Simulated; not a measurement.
Computed results, one entry a study.

**Vibrations at V_Ga-H2 in GaAs (F-43m)**

The cell holds 65 atoms: 31 Ga, 32 As and 2 H. Cell: a = 11.487 Å, b = 11.487 Å, c = 11.487 Å, α = 90.0°, β = 90.0°, γ = 90.0°. It derives from GaAs (space group F-43m). Nearest the centre at fractional (0.500, 0.500, 0.500): H65 at 1.23 Å, H64 at 1.24 Å, As46 at 2.30 Å, As53 at 2.31 Å, As31 at 2.75 Å, As8 at 2.75 Å, Ga58 at 3.99 Å, Ga42 at 3.99 Å.

* method: plane-wave PAW DFT, PBE; finite-displacement force constants among the atoms nearest to a defect, the others at rest
* program: unnamed code
* settings: cutoff 420 eV, 1×1×1 k-mesh, smearing width 0.01 eV, host energy dense -4319.93 eV/atom, host miss at planned k 0.096772 eV/atom, planned k 1x1x1 Gamma-centred, sites displaced 6, PAW set soft 2, cell from the host's, relaxed in a run of its own
* cost: 1 run, 19 min in all on 4 threads of Arm Neoverse V2, shared host (the runs of this entry)
* notes: The run is spin-polarised, with a total moment of 1.00 μB a cell (absolute 1.16). One k-point samples the zone, so gaps and level spacings can miss the band edges. Limits: harmonic modes at zero temperature, the far atoms held, one cell of 65 atoms sampled at the zone centre, and PBE’s own bond lengths, which move frequencies by a few per cent.
* atoms displaced: 6
* highest modes: 2154, 2148, 559, 536 cm⁻¹
* highest mode lies on: 2 H atoms, share 0.99

The highest mode among the displaced atoms lies at 2154 cm⁻¹, with a share of 0.99 on 2 H atoms. More than 3 % above the host's highest zone-centre mode (269 cm⁻¹, from a linear-response run of the host's unit cell, which may be at another functional or a lower cutoff, so it is good to some per cent) lie 2154 cm⁻¹ (2 H atoms), 2148 cm⁻¹ (2 H atoms), 559 cm⁻¹ (2 H atoms), 536 cm⁻¹ (2 H atoms), 512 cm⁻¹ (2 H atoms), 501 cm⁻¹ (2 H atoms). A mode above the host's spectrum can't spread into the crystal, and holding atoms can only lower the highest mode, so that one is local unless the host has higher modes off the zone centre.

**Vibrations at V_Ga-H2 in GaAs (F-43m)**

The cell holds 65 atoms: 31 Ga, 32 As and 2 H. Cell: a = 11.487 Å, b = 11.487 Å, c = 11.487 Å, α = 90.0°, β = 90.0°, γ = 90.0°. It derives from GaAs (space group F-43m). Nearest the centre at fractional (0.500, 0.500, 0.500): H65 at 1.24 Å, H64 at 1.25 Å, As53 at 2.26 Å, As46 at 2.26 Å, As31 at 2.76 Å, As8 at 2.76 Å, Ga59 at 3.98 Å, Ga58 at 3.98 Å. The cell carries charge −1.

| Quantity | Value |
| --- | --- |
| method | plane-wave PAW DFT, PBE; finite-displacement force constants among the atoms nearest to a defect, the others at rest |
| program | unnamed code |
| settings | cutoff 420 eV, 1×1×1 k-mesh, smearing width 0.01 eV, host energy dense -4319.93 eV/atom, host miss at planned k 0.096772 eV/atom, planned k 1x1x1 Gamma-centred, sites displaced 6, PAW set soft 2, cell from the host's, relaxed in a run of its own |
| cost | 1 run, 9.9 min in all on 4 threads of Arm Neoverse V2, shared host (the runs of this entry) |
| notes | The cell carries charge −1 in a uniform background. One k-point samples the zone, so gaps and level spacings can miss the band edges. Limits: harmonic modes at zero temperature, the far atoms held, one cell of 65 atoms sampled at the zone centre, and PBE’s own bond lengths, which move frequencies by a few per cent. |
| atoms displaced | 6 |
| highest modes | 2144, 2136, 562, 538 cm⁻¹ |
| highest mode lies on | 2 H atoms, share 0.99 |

The highest mode among the displaced atoms lies at 2144 cm⁻¹, with a share of 0.99 on 2 H atoms. More than 3 % above the host's highest zone-centre mode (269 cm⁻¹, from a linear-response run of the host's unit cell, which may be at another functional or a lower cutoff, so it is good to some per cent) lie 2144 cm⁻¹ (2 H atoms), 2136 cm⁻¹ (2 H atoms), 562 cm⁻¹ (2 H atoms), 538 cm⁻¹ (2 H atoms), 499 cm⁻¹ (2 H atoms), 491 cm⁻¹ (2 H atoms). A mode above the host's spectrum can't spread into the crystal, and holding atoms can only lower the highest mode, so that one is local unless the host has higher modes off the zone centre.

[Hosts, paths, dates, database ids (printed as entryN), source tags and the programs' standing remarks are cut or masked in the printed files.]
